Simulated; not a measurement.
# Bare NaCl nanocube (64 atoms): cheaper and dearer calculations compared

One fixed geometry of bare NaCl nanocube (64 atoms) is solved on a ladder of settings. A setting counts as converged where the r.m.s. difference of forces stays under 1 % of the r.m.s. force.

Calculated with an electronic-structure code; Kohn-Sham DFT, PBE, PAW (set soft_2), plane waves.

## Step 1: Starting point

The cell holds 64 atoms: 32 Cl and 32 Na. Cell: a = 18.460 Å, b = 18.460 Å, c = 18.460 Å, α = 90.0°, β = 90.0°, γ = 90.0°. It derives from NaCl (rock-salt). Block of 4 x 4 x 4 atoms cut along {100} from rock-salt NaCl (a = 5.64 Å), 10 Å of vacuum; minimised with a classical potential. Vacuum lies along a, b and c.

What the set-up can't give: Beside vacuum, support functions can miss their usual error bounds without a warning.

## Step 2: Plane-wave single point

This run is the reference for what follows, at a cutoff of 420 eV.

The input, input.yaml:

```yaml
crystal:
  lattice:
    - [18.46, 0.0, 0.0]
    - [0.0, 18.46, 0.0]
    - [0.0, 0.0, 18.46]
  atoms:
    - { symbol: Cl, position: [0.2751, 0.2751, 0.2751] }
    - { symbol: Cl, position: [0.26938, 0.26938, 0.57185] }
    - { symbol: Na, position: [0.28189, 0.28189, 0.42521] }
    - { symbol: Na, position: [0.28349, 0.28349, 0.71651] }
    - { symbol: Cl, position: [0.26938, 0.57185, 0.26938] }
    - { symbol: Na, position: [0.28189, 0.42521, 0.28189] }
    - { symbol: Cl, position: [0.26375, 0.42732, 0.42732] }
    - { symbol: Cl, position: [0.26375, 0.57268, 0.57268] }
    - { symbol: Na, position: [0.27847, 0.42431, 0.57569] }
    - { symbol: Na, position: [0.27847, 0.57569, 0.42431] }
    - { symbol: Cl, position: [0.26938, 0.42815, 0.73062] }
    - { symbol: Na, position: [0.28189, 0.57479, 0.71811] }
    - { symbol: Na, position: [0.28349, 0.71651, 0.28349] }
    - { symbol: Cl, position: [0.26938, 0.73062, 0.42815] }
    - { symbol: Na, position: [0.28189, 0.71811, 0.57479] }
    - { symbol: Cl, position: [0.2751, 0.7249, 0.7249] }
    - { symbol: Na, position: [0.42521, 0.28189, 0.28189] }
    - { symbol: Cl, position: [0.57185, 0.26938, 0.26938] }
    - { symbol: Na, position: [0.42431, 0.27847, 0.57569] }
    - { symbol: Cl, position: [0.57268, 0.26375, 0.57268] }
    - { symbol: Na, position: [0.57569, 0.27847, 0.42431] }
    - { symbol: Cl, position: [0.42732, 0.26375, 0.42732] }
    - { symbol: Na, position: [0.57479, 0.28189, 0.71811] }
    - { symbol: Cl, position: [0.42815, 0.26938, 0.73062] }
    - { symbol: Na, position: [0.42431, 0.57569, 0.27847] }
    - { symbol: Cl, position: [0.57268, 0.57268, 0.26375] }
    - { symbol: Na, position: [0.57569, 0.42431, 0.27847] }
    - { symbol: Cl, position: [0.42732, 0.42732, 0.26375] }
    - { symbol: Na, position: [0.42443, 0.42443, 0.42443] }
    - { symbol: Cl, position: [0.57454, 0.42546, 0.42546] }
    - { symbol: Na, position: [0.42443, 0.57557, 0.57557] }
    - { symbol: Cl, position: [0.57454, 0.57454, 0.57454] }
    - { symbol: Na, position: [0.57557, 0.42443, 0.57557] }
    - { symbol: Cl, position: [0.42546, 0.42546, 0.57454] }
    - { symbol: Na, position: [0.57557, 0.57557, 0.42443] }
    - { symbol: Cl, position: [0.42546, 0.57454, 0.42546] }
    - { symbol: Na, position: [0.42431, 0.42431, 0.72153] }
    - { symbol: Cl, position: [0.57268, 0.42732, 0.73625] }
    - { symbol: Na, position: [0.57569, 0.57569, 0.72153] }
    - { symbol: Cl, position: [0.42732, 0.57268, 0.73625] }
    - { symbol: Na, position: [0.57479, 0.71811, 0.28189] }
    - { symbol: Cl, position: [0.42815, 0.73062, 0.26938] }
    - { symbol: Na, position: [0.42431, 0.72153, 0.42431] }
    - { symbol: Cl, position: [0.57268, 0.73625, 0.42732] }
    - { symbol: Na, position: [0.57569, 0.72153, 0.57569] }
    - { symbol: Cl, position: [0.42732, 0.73625, 0.57268] }
    - { symbol: Na, position: [0.42521, 0.71811, 0.71811] }
    - { symbol: Cl, position: [0.57185, 0.73062, 0.73062] }
    - { symbol: Na, position: [0.71651, 0.28349, 0.28349] }
    - { symbol: Na, position: [0.71811, 0.28189, 0.57479] }
    - { symbol: Cl, position: [0.73062, 0.26938, 0.42815] }
    - { symbol: Cl, position: [0.7249, 0.2751, 0.7249] }
    - { symbol: Na, position: [0.71811, 0.57479, 0.28189] }
    - { symbol: Cl, position: [0.73062, 0.42815, 0.26938] }
    - { symbol: Na, position: [0.72153, 0.42431, 0.42431] }
    - { symbol: Na, position: [0.72153, 0.57569, 0.57569] }
    - { symbol: Cl, position: [0.73625, 0.42732, 0.57268] }
    - { symbol: Cl, position: [0.73625, 0.57268, 0.42732] }
    - { symbol: Na, position: [0.71811, 0.42521, 0.71811] }
    - { symbol: Cl, position: [0.73062, 0.57185, 0.73062] }
    - { symbol: Cl, position: [0.7249, 0.7249, 0.2751] }
    - { symbol: Na, position: [0.71811, 0.71811, 0.42521] }
    - { symbol: Cl, position: [0.73062, 0.73062, 0.57185] }
    - { symbol: Na, position: [0.71651, 0.71651, 0.71651] }
kpoints:
  mp_grid: { grid: [1, 1, 1] }
hamiltonian:
  xc: pbe
scf:
  occupations: { method: fixed }
output:
  forces: true
  populations: true
  dos:
    method: { smearing: { sigma: 0.08 } }
    de: 0.1
    projected: { site_lists: { Cl: [Cl], Na: [Na] } }
  eigenvalues: true
  write_density: true
  write_potential: true
  volumetric_format: npy
```

Command:

```console
> dft run input.yaml --threads 8 --pin off --max-ram 15872MiB --backend cpu --events-out ev --progress --plain --runs-dir out
```

Numbers of over 12 decimals in the logs are rounded to 6 here.

What it wrote:

```text
Engine: dft, x86_64-unknown-linux-gnu
Pseudopotentials: kind: paw
Pseudopotential: Cl, paw, valence charge 7, recommended cutoff 420 eV (normal), Cl.paw
Pseudopotential: Na, paw, valence charge 9, recommended cutoff 420 eV (normal), Na.paw
[... 5 lines on functional and potentials left out ...]
Crystal: 64 atoms, lattice volume = 6290.644 Å³
Basis set: ecut = 420 eV, 122969 PW (Γ), exchange–correlation on 250×250×250 points (8 copies of the dense FFT grid, shifted against one another)
Bands: 320, of which v1, the nominal top of the filled ones, is band 256 counted from 1 (255 counted from 0)
Symmetry: 24 space group operations
Space group: P-43m (ITA 215), of the structure as read, at distance tolerance 1.8e-4 Å
k-points: 1
[... 5 lines on functional and potentials left out ...]
Initial density: superposition of atomic densities (neutral atoms: chi_scale 0, normalization atom), corrected by the library's trained network
Initial wavefunctions: pseudopotential atomic-orbital guess
Functional: x = pbe(κ = 0.804, μ = 0.219515), c = pbe(β = 0.066725)
SCF iter   1: F=—  HF=-82216.700540 eV  |F-HF|=—  |Δ(HF+E_count)|=         —  Δρ=5.20e-4  dr2=5.39e-2  ethr=1.77e-3  ⟨swp⟩=5.0  Hψ=1127  notcnv=0  defer=60
preconditioner: auto → Resta (q_TF=auto, 1.796 Å⁻¹)  ε∞=1.5  [insulator: Δε(μ)=4.568 eV  Ē_g=10.781 eV  n_scr=618 (ndim 8)  ℏωp=7.5 eV  f_vac=0.731  ε∞_Penn≈1.5  vacuum switching on, ρ_ref=8.4e-3 e/Å³]
SCF iter   2: F=—  HF=-82216.702924 eV  |F-HF|=—  |Δ(HF+E_count)|=   2.38e-3  Δρ=1.84e-4  dr2=3.84e-3  ethr=1.05e-5  ⟨swp⟩=4.0  Hψ=634  notcnv=0  defer=60
SCF iter   3: F=—  HF=-82216.711767 eV  |F-HF|=—  |Δ(HF+E_count)|=   8.84e-3  Δρ=7.51e-5  dr2=6.35e-4  ethr=7.50e-7  ⟨swp⟩=4.0  Hψ=368  notcnv=0  defer=60
SCF iter   4: F=—  HF=-82216.715740 eV  |F-HF|=—  |Δ(HF+E_count)|=   3.97e-3  Δρ=1.57e-5  dr2=3.60e-5  ethr=1.24e-7  ⟨swp⟩=4.0  Hψ=368  notcnv=0  defer=62
SCF iter   5: F=—  HF=-82216.722129 eV  |F-HF|=—  |Δ(HF+E_count)|=   6.39e-3  Δρ=8.47e-6  dr2=4.04e-6  ethr=7.04e-9  ⟨swp⟩=2.0  Hψ=580  notcnv=0  defer=60
SCF iter   6: F=—  HF=-82216.722135 eV  |F-HF|=—  |Δ(HF+E_count)|=   6.26e-6  Δρ=2.94e-6  dr2=3.99e-7  ethr=7.89e-10  ⟨swp⟩=2.0  Hψ=512  notcnv=0  defer=60
SCF iter   7: F=-82216.722136 eV  HF=-82216.722136 eV  |F-HF|=1.35e-7  |Δ(HF+E_count)|=   1.01e-6  Δρ=7.49e-7  dr2=2.55e-8  ethr=1.95e-11  ⟨swp⟩=25.0  Hψ=3177  notcnv=0
SCF 1 converged in 7 iterations: F = -82216.722136 eV  dr2 = 2.55e-8
  greatest PAW one-centre occupation: 0.999 electrons in one spin orbital (limit 2), on the Na atom at site 12 (counted from 0), in its partial waves of l = 0
WARN: The output density's exchange-correlation potential varies sharply where the density is thin. Do not read a vacuum level from v_tot or v_xc, or from such a field of the output density. On a cell that repeats whose density bears no net charge and no dipole along the vacuum's axis use v_es (v_loc + v_h of the components); [...]
SCF converged after 7 iterations
Free energy (F): -82216.722136 eV
Harris-Foulkes:  -82216.722136 eV  (|F-HF|=1.35e-7)
Internal energy: -82216.722136 eV  (E = F + TS)
E sigma→0 (E₀):  -82216.722136 eV
Fermi energy:    -4.499897 eV
--- Per-component energies (eV) ---
  E_band       = -10708.930694
  E_kinetic    = 9039.921918
  E_local      = -198113.121580  (includes V_loc(G=0)·N_el)
  E_nonlocal   = 4593.400735
  E_hartree    = 90240.634829
  E_xc         = -4696.427868
  E_vxc        = -5533.920572  (∫ρ·V_xc dr)
  E_paw        = -29520.578456  (= ΣΔE_a)
  E_vpaw       = -1176.476341  (= ΣTr[D̂ρ^β])
  E_aug_tail   = 0.002007  (compensation charges beyond the density's cutoff)
  E_ewald      = 46239.446279
  E_smearing   = -0.000000  (= −TS)
  E_closure    = 0.000000  (closes the sum)
  Σ components = -82216.722136   (vs F -82216.722136, Δ=0.00e0)
--- Forces (eV/Å), atoms counted from 1 ---
  atom   1  Cl     0.22102537     0.22102537     0.22102537
  atom   2  Cl     0.13767361     0.13767361     0.13331574
  atom   3  Na    -0.14738778    -0.14738778    -0.20021785
  atom   4  Na     0.07524669     0.07524669    -0.07524669
  atom   5  Cl     0.13767361     0.13331574     0.13767361
  atom   6  Na    -0.14738778    -0.20021785    -0.14738778
  atom   7  Cl     0.20031326     0.03053595     0.03053595
  atom   8  Cl     0.20031326    -0.03053595    -0.03053595
  atom   9  Na    -0.28555753    -0.07933579     0.07933579
  atom  10  Na    -0.28555753     0.07933579    -0.07933579
  atom  11  Cl     0.13767361    -0.13331574    -0.13767361
  atom  12  Na    -0.14738778     0.20021785     0.14738778
  atom  13  Na     0.07524669    -0.07524669     0.07524669
  atom  14  Cl     0.13767361    -0.13767361    -0.13331574
[...]
atom  63  Cl    -0.13767361    -0.13767361     0.13331574
  atom  64  Na    -0.07524669    -0.07524669    -0.07524669
  max |Σ_I F_I| component: 9.71e-17 eV/Å
--- Band table (eV) ---
  k-point 0: bands = ["-54.9111", "-54.9111", "-54.9111", "-54.9111", [... 304 levels ...], "2.9357", "2.9357", "2.9416", "2.9416", "2.9428", "2.9428", "2.9428", "2.9867", "3.0071", "3.0071", "3.0071", "3.0661"]
--- Löwdin populations: 64 sites ---
  site symbol       q [e]
     0     Cl      7.7283
     1     Cl      7.7119
     2     Na      8.2409
[...]
63     Na      8.1980
  spilling = 0.002634 (of n_electrons = 512.000000)
```

Run time: 49 s. Hardware: 8 threads of Intel Xeon Platinum 8259CL at 2.50GHz (Skylake/Cascade Lake), shared host; peak memory 5.7 GiB; 5.1 min of CPU time.

The program notes that the exchange-correlation potential is rough where the density is thin.

Read from the output:

| Quantity | Value |
| --- | --- |
| free energy | -82216.7221 eV |
| free energy per atom | -1284.6363 eV/atom |
| SCF cycles | 7 |
| r.m.s. force component | 0.1483 eV/Å |
| longest force | 0.3828 eV/Å |
| Fermi energy | -4.5 eV |
| gap (highest filled to lowest empty level) | 4.511 eV |
| spilling of the projection | 0.002634 |

The r.m.s. force component of 0.15 eV/Å sets the scale for the differences below.

## Step 3: Functional RPBE

This functional strengthens the gradient correction of exchange, which tends to weaken binding against PBE.

This step: Kohn-Sham DFT, RPBE, PAW (set soft_2), plane waves.

Changes to input.yaml since step 2:

```diff
@@ -10,3 +10,3 @@
 hamiltonian:
-  xc: pbe
+  xc: rpbe
 scf:
@@ -21,4 +21 @@
   eigenvalues: true
-  write_density: true
-  write_potential: true
-  volumetric_format: npy
```

What it wrote:

```text
[...]
Crystal: 64 atoms, lattice volume = 6290.644 Å³
Basis set: ecut = 420 eV, 122969 PW (Γ), exchange–correlation on 250×250×250 points (8 copies of the dense FFT grid, shifted against one another)
Bands: 320, of which v1, the nominal top of the filled ones, is band 256 counted from 1 (255 counted from 0)
Symmetry: 24 space group operations
[...]
k-points: 1
[...]
SCF iter   1: F=—  HF=-82424.307108 eV  |F-HF|=—  |Δ(HF+E_count)|=         —  Δρ=1.33e-3  dr2=1.01e-1  ethr=1.77e-3  ⟨swp⟩=5.0  Hψ=1139  notcnv=0  defer=60
[...]
SCF iter   6: F=—  HF=-82424.330327 eV  |F-HF|=—  |Δ(HF+E_count)|=   3.06e-5  Δρ=5.16e-6  dr2=2.71e-6  ethr=1.80e-9  ⟨swp⟩=2.0  Hψ=512  notcnv=0  defer=60
SCF iter   7: F=-82424.330327 eV  HF=-82424.330327 eV  |F-HF|=2.83e-7  |Δ(HF+E_count)|=   1.22e-7  Δρ=1.03e-6  dr2=5.21e-8  ethr=1.95e-11  ⟨swp⟩=21.0  Hψ=2539  notcnv=0
SCF 1 converged in 7 iterations: F = -82424.330327 eV  dr2 = 5.21e-8
[...]
SCF converged after 7 iterations
Free energy (F): -82424.330327 eV
[...]
Internal energy: -82424.330327 eV  (E = F + TS)
E sigma→0 (E₀):  -82424.330327 eV
Fermi energy:    -4.420375 eV
[...]
Σ components = -82424.330327   (vs F -82424.330327, Δ=0.00e0)
--- Forces (eV/Å), atoms counted from 1 ---
  atom   1  Cl     0.11630681     0.11630681     0.11630681
  atom   2  Cl     0.02497049     0.02497049     0.13606780
  atom   3  Na    -0.21494424    -0.21494424    -0.20601817
  atom   4  Na     0.00547412     0.00547412    -0.00547412
[...]
atom  64  Na    -0.00547412    -0.00547412    -0.00547412
  max |Σ_I F_I| component: 1.18e-16 eV/Å
--- Band table (eV) ---
[...]
--- Löwdin populations: 64 sites ---
  site symbol       q [e]
     0     Cl      7.7353
     1     Cl      7.7205
     2     Na      8.2360
[...]
63     Na      8.1959
  spilling = 0.002424 (of n_electrons = 512.000000)
```

Elapsed: 47 s, on 8 threads; peak memory 5.7 GiB; 5 min of CPU time.

Forces differ from the reference by 66 meV/Å r.m.s., 44 % of their size.

## Step 4: Cutoff 500 eV

A higher cutoff tests whether the basis of the reference is converged. It goes from 420 to 500 eV.

This step: Kohn-Sham DFT, PBE, PAW (set soft_2), plane waves.

Changes to input.yaml since step 3:

```diff
@@ -10,3 +10,3 @@
 hamiltonian:
-  xc: rpbe
+  xc: pbe
 scf:
@@ -21 +21,3 @@
   eigenvalues: true
+basis:
+  ecutwfc: "500 eV"
```

What it wrote:

```text
[...]
Crystal: 64 atoms, lattice volume = 6290.644 Å³
Basis set: ecut = 500 eV, 159699 PW (Γ), exchange–correlation on 270×270×270 points (8 copies of the dense FFT grid, shifted against one another)
Bands: 320, of which v1, the nominal top of the filled ones, is band 256 counted from 1 (255 counted from 0)
Symmetry: 24 space group operations
[...]
k-points: 1
[...]
SCF iter   1: F=—  HF=-82216.723081 eV  |F-HF|=—  |Δ(HF+E_count)|=         —  Δρ=5.23e-4  dr2=5.43e-2  ethr=1.77e-3  ⟨swp⟩=5.0  Hψ=1143  notcnv=0  defer=60
[...]
SCF iter   6: F=—  HF=-82216.739952 eV  |F-HF|=—  |Δ(HF+E_count)|=   4.82e-6  Δρ=2.13e-6  dr2=3.09e-7  ethr=5.04e-10  ⟨swp⟩=2.0  Hψ=512  notcnv=0  defer=60
SCF iter   7: F=-82216.739952 eV  HF=-82216.739952 eV  |F-HF|=3.23e-8  |Δ(HF+E_count)|=   6.11e-8  Δρ=4.30e-7  dr2=1.27e-8  ethr=1.95e-11  ⟨swp⟩=20.0  Hψ=2169  notcnv=0
SCF 1 converged in 7 iterations: F = -82216.739952 eV  dr2 = 1.27e-8
[...]
SCF converged after 7 iterations
Free energy (F): -82216.739952 eV
[...]
Internal energy: -82216.739952 eV  (E = F + TS)
E sigma→0 (E₀):  -82216.739952 eV
Fermi energy:    -4.499839 eV
[...]
Σ components = -82216.739952   (vs F -82216.739952, Δ=0.00e0)
--- Forces (eV/Å), atoms counted from 1 ---
  atom   1  Cl     0.22096425     0.22096425     0.22096425
  atom   2  Cl     0.13755477     0.13755477     0.13328216
  atom   3  Na    -0.14741922    -0.14741922    -0.20022312
  atom   4  Na     0.07517196     0.07517196    -0.07517196
[...]
atom  64  Na    -0.07517196    -0.07517196    -0.07517196
  max |Σ_I F_I| component: 1.94e-16 eV/Å
--- Band table (eV) ---
[...]
--- Löwdin populations: 64 sites ---
  site symbol       q [e]
     0     Cl      7.7283
     1     Cl      7.7120
     2     Na      8.2408
[...]
63     Na      8.1980
  spilling = 0.002634 (of n_electrons = 512.000000)
```

The job ended after 50 s (8 threads; peak memory 7 GiB).

Forces differ from the reference by 0.065 meV/Å r.m.s., 0.043 % of their size, well within a tolerance of 1 %; the energy by -0.28 meV/atom.

## Step 5: Dispersion D4

Semilocal functionals miss long-range dispersion, so a term for it is added. Such a term doesn't depend on the density, so the levels stay.

This step: Kohn-Sham DFT, PBE+D4, PAW (set soft_2), plane waves.

Changes to input.yaml since step 4:

```diff
@@ -11,2 +11,3 @@
   xc: pbe
+  dispersion: d4
 scf:
@@ -21,3 +22 @@
   eigenvalues: true
-basis:
-  ecutwfc: "500 eV"
```

What it wrote:

```text
[...]
Crystal: 64 atoms, lattice volume = 6290.644 Å³
Basis set: ecut = 420 eV, 122969 PW (Γ), exchange–correlation on 250×250×250 points (8 copies of the dense FFT grid, shifted against one another)
Bands: 320, of which v1, the nominal top of the filled ones, is band 256 counted from 1 (255 counted from 0)
Symmetry: 24 space group operations
[...]
k-points: 1
[...]
SCF iter   1: F=—  HF=-82220.135378 eV  |F-HF|=—  |Δ(HF+E_count)|=         —  Δρ=5.20e-4  dr2=5.39e-2  ethr=1.77e-3  ⟨swp⟩=5.0  Hψ=1127  notcnv=0  defer=60
[...]
SCF iter   6: F=—  HF=-82220.156974 eV  |F-HF|=—  |Δ(HF+E_count)|=   6.26e-6  Δρ=2.94e-6  dr2=3.99e-7  ethr=7.89e-10  ⟨swp⟩=2.0  Hψ=512  notcnv=0  defer=60
SCF iter   7: F=-82220.156975 eV  HF=-82220.156975 eV  |F-HF|=1.35e-7  |Δ(HF+E_count)|=   1.01e-6  Δρ=7.49e-7  dr2=2.54e-8  ethr=1.95e-11  ⟨swp⟩=21.0  Hψ=2185  notcnv=0
SCF 1 converged in 7 iterations: F = -82220.156975 eV  dr2 = 2.54e-8
[...]
SCF converged after 7 iterations
Free energy (F): -82220.156975 eV
[...]
Internal energy: -82220.156975 eV  (E = F + TS)
E sigma→0 (E₀):  -82220.156975 eV
Fermi energy:    -4.499897 eV
[...]
Σ components = -82220.156975   (vs F -82220.156975, Δ=0.00e0)
--- Forces (eV/Å), atoms counted from 1 ---
  atom   1  Cl     0.24980603     0.24980603     0.24980603
  atom   2  Cl     0.17801755     0.17801755     0.12768377
  atom   3  Na    -0.14137603    -0.14137603    -0.19816252
  atom   4  Na     0.07961336     0.07961336    -0.07961336
[...]
atom  64  Na    -0.07961336    -0.07961336    -0.07961336
  max |Σ_I F_I| component: 2.78e-16 eV/Å
--- Band table (eV) ---
[...]
--- Löwdin populations: 64 sites ---
  site symbol       q [e]
     0     Cl      7.7283
     1     Cl      7.7119
     2     Na      8.2409
[...]
63     Na      8.1980
  spilling = 0.002634 (of n_electrons = 512.000000)
```

Run time: 40 s. Hardware: 8 threads; peak memory 5.7 GiB; 4.5 min of CPU time.

Forces differ from the reference by 21 meV/Å r.m.s., 14 % of their size.

(Continued in part 2 of 3.)

[Logs are printed without paths, hosts, clocks, repeated set-up lines and the standing remarks that a program may print on its own settings, such as how far it seeks lower states.]

[Hosts, paths, dates, database ids (printed as entryN), source tags and the programs' standing remarks are cut or masked in the printed files.]
